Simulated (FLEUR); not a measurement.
# Collinear magnetic orders of 1 ML V on Pt(001), 1 substrate layers with FLEUR, part 2 of 4

Aim: find out whether 1 ML V on Pt(001), 1 substrate layers carries moments, and which collinear order costs least.

FLEUR MaX-R8.1; LDA (VWN); all-electron FLAPW film, Dirac cores, scalar-relativistic bands.

So far, largest spin moment in the muffin-tin sphere (μB): step 2 (order 1, typed as ferro ++) 0.315.

## 3. Run 2 (antiferro q=(1/2,1/2,0) +-+-)

An opposed order shows whether neighbours prefer unlike signs.

This order needs a doubled cell of 4 atoms. The mesh is halved along the doubled vector, so that both cells sample the same points. The k list default-1 (kpts.xml, not shown) is a Γ-centred 5×10×1 mesh. The seed on Pt dies away in this run, so the pattern is judged on the other seeded atoms.

File inp.xml:

```
<?xml version="1.0" encoding="UTF-8" standalone="no"?>
<fleurInput fleurInputVersion="0.39">
   <comment>
      VPt
   </comment>
   <calculationSetup>
      <cutoffs Kmax="3.6" Gmax="10.8" GmaxXC="10.8" numbands="0"/>
      <scfLoop itmax="120" minDistance="0.00002" maxIterBroyd="15" imix="Anderson" alpha="0.03" precondParam="0.0" spinf="2.0" sdNocoIR="T"/>
      <coreElectrons ctail="T" frcor="F" kcrel="0" coretail_lmax="0"/>
      <xcFunctional name="vwn" relativisticCorrections="F"/>
      <magnetism jspins="2"/>
      <soc l_soc="F" theta="0.0" phi="0.0" spav="F"/>
      <expertModes spex="0" secvar="F"/>
      <geometryOptimization l_f="F" forcealpha="1.0" forcemix="BFGS" epsdisp="0.00001" epsforce="0.00001"/>
      <ldaU l_linMix="F" mixParam="0.05" spinf="1.0"/>
   </calculationSetup>
   <cell>
      <bzIntegration valenceElectrons="58.0" mode="hist" fermiSmearingEnergy="0.00183747">
         <kPointListSelection listName="default-1"/>
         <xi:include xmlns:xi="http://www.w3.org/2001/XInclude" href="kpts.xml"> </xi:include>
      </bzIntegration>
      <xi:include xmlns:xi="http://www.w3.org/2001/XInclude" href="sym.xml"> </xi:include>
      <filmLattice scale="1.0" dVac="9.28" dTilda="11.78">
         <bravaisMatrixFilm>
            <row-1>   10.4809161952762437     0.0000000000000000</row-1>
            <row-2>    5.2404580976381219     5.2404580976381219</row-2>
         </bravaisMatrixFilm>
         <vacuumEnergyParameters vacuum="1" spinUp="-.25" spinDown="-.25"/>
         <vacuumEnergyParameters vacuum="2" spinUp="-.25" spinDown="-.25"/>
      </filmLattice>
   </cell>
   <atomSpecies>
      <species name="Platinum (.600" element="Pt" atomicNumber="78">
         <mtSphere radius="2.45" gridPoints="811" logIncrement="0.016"/>
         <atomicCutoffs lmax="10" lnonsphr="8"/>
         <electronConfig flipSpins="F">
            <coreConfig>(1s1/2) (2s1/2) (2p1/2) (2p3/2) (3s1/2) (3p1/2) (3p3/2) (4s1/2) (3d3/2) (3d5/2) (4p1/2) (4p3/2) (5s1/2) (4d3/2) (4d5/2) (4f5/2) (4f7/2)</coreConfig>
            <valenceConfig>(5p1/2) (5p3/2) (6s1/2) (5d3/2) (5d5/2)</valenceConfig>
            <stateOccupation state="(6s1/2)" spinUp="0.5" spinDown="0.5"/>
            <stateOccupation state="(5d3/2)" spinUp="1.8" spinDown="1.8"/>
            <stateOccupation state="(5d5/2)" spinUp="3.0" spinDown="2.4"/>
         </electronConfig>
         <energyParameters s="6" p="6" d="5" f="5"/>
         <lo type="SCLO" l="1" n="5" eDeriv="0"/>
      </species>
      <species name="Platinum (-.600" element="Pt" atomicNumber="78">
         <mtSphere radius="2.45" gridPoints="811" logIncrement="0.016"/>
         <atomicCutoffs lmax="10" lnonsphr="8"/>
         <electronConfig flipSpins="F">
            <coreConfig>(1s1/2) (2s1/2) (2p1/2) (2p3/2) (3s1/2) (3p1/2) (3p3/2) (4s1/2) (3d3/2) (3d5/2) (4p1/2) (4p3/2) (5s1/2) (4d3/2) (4d5/2) (4f5/2) (4f7/2)</coreConfig>
            <valenceConfig>(5p1/2) (5p3/2) (6s1/2) (5d3/2) (5d5/2)</valenceConfig>
            <stateOccupation state="(6s1/2)" spinUp="0.5" spinDown="0.5"/>
            <stateOccupation state="(5d3/2)" spinUp="1.8" spinDown="1.8"/>
            <stateOccupation state="(5d5/2)" spinUp="2.4" spinDown="3.0"/>
         </electronConfig>
         <energyParameters s="6" p="6" d="5" f="5"/>
         <lo type="SCLO" l="1" n="5" eDeriv="0"/>
      </species>
      <species name="Vanadium (1.501" element="V" atomicNumber="23">
         <mtSphere radius="2.45" gridPoints="811" logIncrement="0.015"/>
         <atomicCutoffs lmax="10" lnonsphr="8"/>
         <electronConfig flipSpins="F">
            <coreConfig>(1s1/2) (2s1/2) (2p1/2) (2p3/2)</coreConfig>
            <valenceConfig>(3s1/2) (3p1/2) (3p3/2) (4s1/2) (3d3/2) (3d5/2)</valenceConfig>
            <stateOccupation state="(3d3/2)" spinUp="0.6" spinDown="0.6"/>
            <stateOccupation state="(3d5/2)" spinUp="1.6505" spinDown="0.1495"/>
         </electronConfig>
         <energyParameters s="4" p="4" d="3" f="4"/>
         <lo type="SCLO" l="0" n="3" eDeriv="0"/>
         <lo type="SCLO" l="1" n="3" eDeriv="0"/>
      </species>
      <species name="Vanadium (-1.501" element="V" atomicNumber="23">
         <mtSphere radius="2.45" gridPoints="811" logIncrement="0.015"/>
         <atomicCutoffs lmax="10" lnonsphr="8"/>
         <electronConfig flipSpins="F">
            <coreConfig>(1s1/2) (2s1/2) (2p1/2) (2p3/2)</coreConfig>
            <valenceConfig>(3s1/2) (3p1/2) (3p3/2) (4s1/2) (3d3/2) (3d5/2)</valenceConfig>
            <stateOccupation state="(3d3/2)" spinUp="0.6" spinDown="0.6"/>
            <stateOccupation state="(3d5/2)" spinUp="0.1495" spinDown="1.6505"/>
         </electronConfig>
         <energyParameters s="4" p="4" d="3" f="4"/>
         <lo type="SCLO" l="0" n="3" eDeriv="0"/>
         <lo type="SCLO" l="1" n="3" eDeriv="0"/>
      </species>
   </atomSpecies>
   <atomGroups>
      <atomGroup species="Platinum (.600">
         <filmPos label="                   1">.0000000000 .0000000000 -1.7900075032</filmPos>
         <force calculate="T" relaxXYZ="TTT"/>
      </atomGroup>
      <atomGroup species="Platinum (-.600">
         <filmPos label="                   2">1.000/2.000 .0000000000 -1.7900075032</filmPos>
         <force calculate="T" relaxXYZ="TTT"/>
      </atomGroup>
      <atomGroup species="Vanadium (1.501">
         <filmPos label="                   3">.0000000000 1.000/2.000 1.7900075032</filmPos>
         <force calculate="T" relaxXYZ="TTT"/>
      </atomGroup>
      <atomGroup species="Vanadium (-1.501">
         <filmPos label="                   4">1.000/2.000 1.000/2.000 1.7900075032</filmPos>
         <force calculate="T" relaxXYZ="TTT"/>
      </atomGroup>
   </atomGroups>
   <output dos="F" band="F" slice="F">
      <bandDOS minEnergy="-.5*Htr" maxEnergy="0.5*Htr" sigma="0.015" storeEVData="T"/>
      <plotting iplot="0" polar="F">
         <plot TwoD="T" vec1="  1.0  0.0  0.0" vec2="  0.0  1.0  0.0" vec3="  0.0  0.0  1.0" zero="  0.0  0.0 -0.5" file="plot"/>
      </plotting>
      <moessbauerParams electricFieldGradient="F" isomerShift="F" coreHyperfine="F" valenceHyperfine="F"/>
   </output>
</fleurInput>
```

File crystal.txt:

```
VPt
&input film=T cartesian=F /
5.54626200000  0.00000000000  0.00000000000
2.77313100000  2.77313100000  0.00000000000
0.00000000000  0.00000000000  1.00000000000
1.8897261246
1.0 1.0 1.0

4
78 0.00000000000  0.00000000000  -1.79000750318 : 0.600
78 0.50000000000  0.00000000000  -1.79000750318 : -0.600
23 0.00000000000  0.50000000000  1.79000750318 : 1.501
23 0.50000000000  0.50000000000  1.79000750318 : -1.501

&kpt div1=5 div2=10 div3=1 gamma=T /
```

Launch:

```
$ OMP_NUM_THREADS=1 inpgen -f crystal.txt > inpgen.log  # inp.xml is then edited as shown
$ OMP_NUM_THREADS=1 mpirun -n 4 fleur_MPI > fleur.log
```

Output:

```text
[banner, memory and clock lines left out]
Welcome to FLEUR        (www.flapw.de)
      MaX-Release 8.1          (www.max-centre.eu)

 ========== k-point set info ==========
 Selected k-point list: default-1
 k-point list type: mesh
 0 x 0 x 0
 Number of k points: 28

 ------------Calculation Setup---------------------------
 Number of PE/node        :            4
 Number of OMP-threads    :            1
 k-points in parallel     :            4
 pe's per k-point         :            1
 No of k-point loops      :            7
 Eigenvalue solver        :       lapack
 Number of basis functions:          544
 Approximate size of matrices (H+S) per k-point:         0.009 GB
 Iteration:     1   Distance:      37.56754416 me/bohr^3
 Iteration:     2   Distance:      14.27425333 me/bohr^3
 Iteration:     3   Distance:      13.46225268 me/bohr^3
 Iteration:     4   Distance:       7.66886773 me/bohr^3
 Iteration:     5   Distance:       6.81318613 me/bohr^3
 Iteration:     6   Distance:       5.21912886 me/bohr^3
 Iteration:     7   Distance:       4.48638331 me/bohr^3
 Iteration:     8   Distance:       3.81687829 me/bohr^3
 Iteration:     9   Distance:       2.19186783 me/bohr^3
 Iteration:    10   Distance:       3.24811574 me/bohr^3
[... 49 iterations left out ...]
 Iteration:    60   Distance:       0.00011164 me/bohr^3
 Iteration:    61   Distance:       0.00007280 me/bohr^3
 Iteration:    62   Distance:       0.00007319 me/bohr^3
 Iteration:    63   Distance:       0.00007338 me/bohr^3
 Iteration:    64   Distance:       0.00006457 me/bohr^3
 Iteration:    65   Distance:       0.00005947 me/bohr^3
 Iteration:    66   Distance:       0.00004814 me/bohr^3
 Iteration:    67   Distance:       0.00003161 me/bohr^3
 Iteration:    68   Distance:       0.00002305 me/bohr^3
 Iteration:    69   Distance:       0.00001204 me/bohr^3

 ********************************************************************
 Run finished successfully
 Stop message:
   all done
 ********************************************************************

--- out.xml (last complete iteration) ---
<iteration numberForCurrentRun="   69" overallNumber="   69">
         [... left out ...]
         <bandgap value="0.0431349929" units="eV"/>
         <sumValenceSingleParticleEnergies value="-62.0329238319" units="Htr"/>
         <FermiEnergy value="-0.1762528527" units="Htr"/>
         <valenceDensity>
            <mtCharges spin="1">
               <mtCharge atomType="1" total="7.1402843" s="0.2633810" p="3.1083835" d="3.7512794" f="0.0135498"/>
               <mtCharge atomType="2" total="7.1402841" s="0.2633810" p="3.1083835" d="3.7512792" f="0.0135498"/>
               <mtCharge atomType="3" total="6.0946404" s="1.1539589" p="3.1001296" d="1.8249735" f="0.0116016"/>
               <mtCharge atomType="4" total="5.4445842" s="1.1487789" p="3.1043493" d="1.1747935" f="0.0124381"/>
            </mtCharges>
            <mtCharges spin="2">
               <mtCharge atomType="1" total="7.1402841" s="0.2633810" p="3.1083835" d="3.7512793" f="0.0135498"/>
               <mtCharge atomType="2" total="7.1402842" s="0.2633810" p="3.1083835" d="3.7512794" f="0.0135498"/>
               <mtCharge atomType="3" total="5.4445841" s="1.1487789" p="3.1043493" d="1.1747935" f="0.0124381"/>
               <mtCharge atomType="4" total="6.0946403" s="1.1539589" p="3.1001296" d="1.8249735" f="0.0116016"/>
            </mtCharges>
            <spinDependentCharge spin="1" total="29.0000003" interstitial="2.9366583" mtSpheres="25.8197929" vacuum1="0.1336898" vacuum2="0.1098593"/>
            <spinDependentCharge spin="2" total="29.0000002" interstitial="2.9366583" mtSpheres="25.8197928" vacuum1="0.1336898" vacuum2="0.1098593"/>
            <totalCharge value="58.0000005481"/>
         </valenceDensity>
         [... left out ...]
         <magneticMomentsInMTSpheres units="muBohr">
            <globalMagMoment atomType="1" vec="0.00000   0.00000   0.00000"/>
            <localMagMoment atomType="1" vec="0.00000   0.00000   0.00000"/>
            <globalMagMoment atomType="2" vec="0.00000   0.00000   0.00000"/>
            <localMagMoment atomType="2" vec="0.00000   0.00000   0.00000"/>
            <globalMagMoment atomType="3" vec="0.00000   0.00000   0.65006"/>
            <localMagMoment atomType="3" vec="0.00000   0.00000   0.65006"/>
            <globalMagMoment atomType="4" vec="0.00000   0.00000  -0.65006"/>
            <localMagMoment atomType="4" vec="0.00000   0.00000  -0.65006"/>
         </magneticMomentsInMTSpheres>
         [... left out ...]
         <totalEnergy value="   -38767.6513944870" units="Htr">
            <sumOfEigenvalues value="   -23859.1715315627">
               <coreElectrons value="-23797.1386077308"/>
               <valenceElectrons value="-62.0329238319"/>
            </sumOfEigenvalues>
            <densityCoulombPotentialIntegral value="-66921.7675466832"/>
            <densityEffectivePotentialIntegral value="-67957.6427956782"/>
            <chargeDenXCDenIntegral value="-780.5895316484"/>
            <FockExchangeEnergyValence value="0.0000000000"/>
            <FockExchangeEnergyCore value="0.0000000000"/>
         [... left out ...]
            <tkbTimesEntropy value="0.0022563998"/>
            <freeEnergy value="-38767.6536508868"/>
            <extrapolationTo0K value="-38767.6525226869"/>
         </totalEnergy>
         <densityConvergence units="me/bohr^3">
            <chargeDensity spin="1" distance="0.0000077490"/>
            <chargeDensity spin="2" distance="0.0000079913"/>
            <overallChargeDensity distance="0.0000101405"/>
            <spinDensity distance="0.0000120411"/>
         </densityConvergence>
      </iteration>
```

Elapsed: 3.7 min, on 4 MPI ranks of Intel Xeon 6975P-C (Granite Rapids), shared host; peak memory 0.8 GiB.

Spin moment in the muffin-tin sphere by atom:

| atom | spin moment in the muffin-tin sphere (μB) |
| --- | --- |
| Pt1 | 0.000 |
| Pt2 | 0.000 |
| V3 | 0.650 |
| V4 | -0.650 |

Numbers from this step:

| Quantity | Value |
| --- | --- |
| free energy | -1054921.5973 eV |
| program's band gap on this mesh (in a metal only a level spacing) | 0.04313 eV |
| magnetization | 0 μB |
| final state | antiferromagnetic |

It lies 0.216 meV a seeded atom over the first start, and its largest moment is 0.650 μB against 0.315 μB.

## 4. Run 3 (antiferro q=(0,1/2,0) +-+-)

An opposed order shows whether neighbours prefer unlike signs.

The cell is doubled to 4 atoms to hold this order. The mesh is halved along the doubled vector, so that both cells sample the same points. The k list default-1 (kpts.xml, not shown) is a Γ-centred 10×5×1 mesh. The seed on Pt dies away in this run, so the pattern is judged on the other seeded atoms.

Edit inp.xml of step 3 so:

```diff
@@ -24,4 +24,4 @@
          <bravaisMatrixFilm>
-            <row-1>   10.4809161952762437     0.0000000000000000</row-1>
-            <row-2>    5.2404580976381219     5.2404580976381219</row-2>
+            <row-1>    5.2404580976381219     0.0000000000000000</row-1>
+            <row-2>    0.0000000000000000    10.4809161952762437</row-2>
          </bravaisMatrixFilm>
@@ -91,3 +91,3 @@
       <atomGroup species="Platinum (-.600">
-         <filmPos label="                   2">1.000/2.000 .0000000000 -1.7900075032</filmPos>
+         <filmPos label="                   2">.0000000000 1.000/2.000 -1.7900075032</filmPos>
          <force calculate="T" relaxXYZ="TTT"/>
@@ -95,3 +95,3 @@
       <atomGroup species="Vanadium (1.501">
-         <filmPos label="                   3">.0000000000 1.000/2.000 1.7900075032</filmPos>
+         <filmPos label="                   3">1.000/2.000 1.000/4.000 1.7900075032</filmPos>
          <force calculate="T" relaxXYZ="TTT"/>
@@ -99,3 +99,3 @@
       <atomGroup species="Vanadium (-1.501">
-         <filmPos label="                   4">1.000/2.000 1.000/2.000 1.7900075032</filmPos>
+         <filmPos label="                   4">1.000/2.000 -1.000/4.000 1.7900075032</filmPos>
          <force calculate="T" relaxXYZ="TTT"/>
```

File crystal.txt:

```
VPt
&input film=T cartesian=F /
2.77313100000  0.00000000000  0.00000000000
0.00000000000  5.54626200000  0.00000000000
0.00000000000  0.00000000000  1.00000000000
1.8897261246
1.0 1.0 1.0

4
78 0.00000000000  0.00000000000  -1.79000750318 : 0.600
78 0.00000000000  0.50000000000  -1.79000750318 : -0.600
23 0.50000000000  0.25000000000  1.79000750318 : 1.501
23 0.50000000000  0.75000000000  1.79000750318 : -1.501

&kpt div1=10 div2=5 div3=1 gamma=T /
```

Output:

```text
[banner, memory and clock lines left out]
Welcome to FLEUR        (www.flapw.de)
      MaX-Release 8.1          (www.max-centre.eu)

 ========== k-point set info ==========
 Selected k-point list: default-1
 k-point list type: mesh
 0 x 0 x 0
 Number of k points: 20

 [... set-up left out ...]
 Iteration:     1   Distance:      37.47481050 me/bohr^3
 Iteration:     2   Distance:      14.20480802 me/bohr^3
 Iteration:     3   Distance:      13.36627325 me/bohr^3
 Iteration:     4   Distance:       7.22881764 me/bohr^3
 Iteration:     5   Distance:       6.47990715 me/bohr^3
[...]
<sumOfEigenvalues value="   -23859.0061501363">
               <coreElectrons value="-23796.9983659074"/>
               <valenceElectrons value="-62.0077842289"/>
            </sumOfEigenvalues>
         [... left out ...]
            <freeEnergy value="-38767.6553912306"/>
            <extrapolationTo0K value="-38767.6543960483"/>
         </totalEnergy>
         <densityConvergence units="me/bohr^3">
            <chargeDensity spin="1" distance="0.0000104045"/>
            <chargeDensity spin="2" distance="0.0000104117"/>
            <overallChargeDensity distance="0.0000180475"/>
            <spinDensity distance="0.0000103732"/>
         </densityConvergence>
      </iteration>
```

The job ended after 2 min (4 MPI ranks; peak memory 0.92 GiB).

Spin moment in the muffin-tin sphere by atom:

| atom | spin moment in the muffin-tin sphere (μB) |
| --- | --- |
| Pt1 | 0.00 |
| Pt2 | 0.00 |
| V3 | 1.38 |
| V4 | -1.38 |

Read from the output:

| Quantity | Value |
| --- | --- |
| free energy | -1054921.6447 eV |
| program's band gap on this mesh (in a metal only a level spacing) | 0 eV |
| magnetization | 0 μB |
| final state | antiferromagnetic |

It lies 11.6 meV a seeded atom under the first start, and its largest moment is 1.38 μB against 0.315 μB.

(Part 2 of 4 ends here.)

[Logs and program files are shortened in this print: banners, set-up blocks, solver, clock and traceback lines can be left out without a mark of their own.]

[Logs are printed without paths, hosts, clocks, repeated set-up lines and the standing remarks that a program may print on its own settings, such as how far it seeks lower states.]

[Hosts, paths, dates, database ids (printed as entryN), source tags and the programs' standing remarks are cut or masked in the printed files.]

[Where a cell is said to come from a database of computed structures, the database is the Materials Project.]
